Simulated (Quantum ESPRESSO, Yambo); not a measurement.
An input for Yambo 5.3.0 (GaN (honeycomb monolayer)):

```
HF_and_locXC
gw0
dyson
ppa
em1d
rim_cut
rim_w
RandQpts= 3000000
RandGvec= 100 RL
CUTGeo= "slab z"
RandGvecW= 9 RL
EXXRLvcs= 104 Ry
VXCRLvcs= 416 Ry
Chimod= "HARTREE"
% BndsRnXp
 1 | 71 |
%
NGsBlkXp= 8 Ry
% LongDrXp
 1 | 1 | 0 |
%
% GbndRnge
 1 | 71 |
%
DysSolver= "n"
ExtendOut
PPAPntXp= 27.21138 eV
% QPkrange
 1 | 12 | 10 | 17 |
%
GfnQPdb= "E < ./gw7_fix/ndb.QP"
XfnQPdb= "E < ./gw7_fix/ndb.QP"
```

```sh
OMP_NUM_THREADS=1 mpirun -n 4 yambo -F gw8.in -J gw8 -C gw8 > gw8.log
```

The stored states that it reads are on a 9×9×1 mesh. The cell holds 2 atoms: 1 Ga and 1 N. Its edges and angles: a = 3.214 Å, b = 3.214 Å, c = 14.000 Å, α = 90.0°, β = 90.0°, γ = 120.0°. Vacuum lies along c.

Q: How long will it take on 4 MPI ranks of Arm Neoverse V2, shared host, and how much memory?

It took 15 min; on shared hardware allow 7.5 min to 30 min. Peak host memory was 3.6 GiB.

The screening grows as filled bands × empty bands × pairs of k points, times the square of the screening basis for the matrix.

[Paths, hosts, dates, memory and timing lines, banners, echoed tables and standing remarks are left out of the program output.]

[Logs are printed without paths, hosts, clocks, repeated set-up lines and the standing remarks that a program may print on its own settings, such as how far it seeks lower states.]

[Runs of the session that timed out or met a known fault of the program may be left out.]

[Hosts, paths, dates, database ids (printed as entryN), source tags and the programs' standing remarks are cut or masked in the printed files.]

[This study's Quantum ESPRESSO runs used version 7.5.]
